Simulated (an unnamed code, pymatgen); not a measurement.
# Indexing a powder pattern

The list is the powder pattern of one crystalline phase, taken with neutrons of λ = 1.1545 Å (absorption by B left out). Its formula is TlB2.

Simulated with pymatgen: kinematic powder neutron diffraction, constant wavelength, bound coherent scattering lengths of natural elements, Lorentz factor 1/(sin² θ cos θ), nuclear scattering alone; no thermal factor. Listed are lines of intensity 1 or more between 0° and 80°.

| 2θ (°) | I |
| --- | --- |
| 13.080 | 1.2 |
| 24.736 | 3.9 |
| 26.334 | 35.7 |
| 28.079 | 100.0 |
| 36.441 | 3.8 |
| 43.553 | 42.3 |
| 47.565 | 38.4 |
| 50.730 | 1.1 |
| 51.614 | 63.4 |
| 52.624 | 32.4 |
| 54.205 | 9.8 |
| 58.048 | 1.7 |
| 60.453 | 1.6 |
| 66.454 | 22.7 |
| 69.040 | 1.3 |
| 70.624 | 41.9 |
| 71.963 | 38.7 |
| 74.951 | 19.4 |
| 75.289 | 2.4 |
| 77.416 | 1.1 |
| 79.967 | 17.1 |

Find the lattice, the cell and the symmetry.

A cell with hexagonal axes accounts for every line: 1/d² = 4(h² + hk + k²)/(3a²) + l²/c². Least squares over the listed lines gives 4/(3a²) = 0.137680 and 1/c² = 0.038930 Å⁻².

```
2θ (°)  1/d² obs  hkl  1/d² calc
13.080   0.03893  001    0.03893
24.736   0.13768  100    0.13768
26.334   0.15572  002    0.15572
28.079   0.17661  101    0.17661
36.441   0.29340  102    0.29340
43.553   0.41304  110    0.41304
47.565   0.48804  103    0.48805
50.730   0.55073  200    0.55072
51.614   0.56876  112    0.56876
52.624   0.58964  201    0.58965
54.205   0.62289  004    0.62288
58.048   0.70643  202    0.70644
60.453   0.76056  104    0.76056
66.454   0.90109  203    0.90109
69.040   0.96376  210    0.96376
70.624   1.00270  211    1.00269
71.963   1.03591  114    1.03592
74.951   1.11092  105    1.11092
75.289   1.11947  212    1.11948
77.416   1.17360  204    1.17360
79.967   1.23911  300    1.23912
```

Cell: a = 3.1120 Å, c = 5.0683 Å; volume 42.5 Å³.

In the true structure no condition holds for general hkl: the lattice is primitive. The space group sets no further condition on zones or rows. Absences alone leave P3, P-3, P312, P321, P3m1, P31m, P-31m, P-3m1, P6, P-6, P6/m, P622, P6mm, P-6m2, P-62m and P6/mmm; intensities must choose among them.

In the model, 1 formula unit of TlB2 fills the cell, 14.2 Å³ a site, density 8.83 g/cm³.

The pattern was computed from this structure, TlB2, P6/mmm (no. 191):

| site | atom | x | y | z |
| --- | --- | --- | --- | --- |
| 1a | Tl | 0 | 0 | 0 |
| 2d | B | 2/3 | 1/3 | 1/2 |

The structure is made up (other elements in a known structure type) and was relaxed with DFT (PBE) in that symmetry; it need not be stable.

Run times and hardware (TlB2), all on 4 threads of Arm Neoverse V1, shared host:

| program | run | level | atoms | k-mesh | cutoff | wall time |
| --- | --- | --- | --- | --- | --- | --- |
| pymatgen | neutron powder pattern | – | – | – | – | 1.3 s |
| unnamed code | cell relaxation | PBE | 3 | 8×8×8 | 420 eV | 11 s |

[Logs are printed without paths, hosts, clocks, repeated set-up lines and the standing remarks that a program may print on its own settings, such as how far it seeks lower states.]

[A formula made up here can match a known compound.]
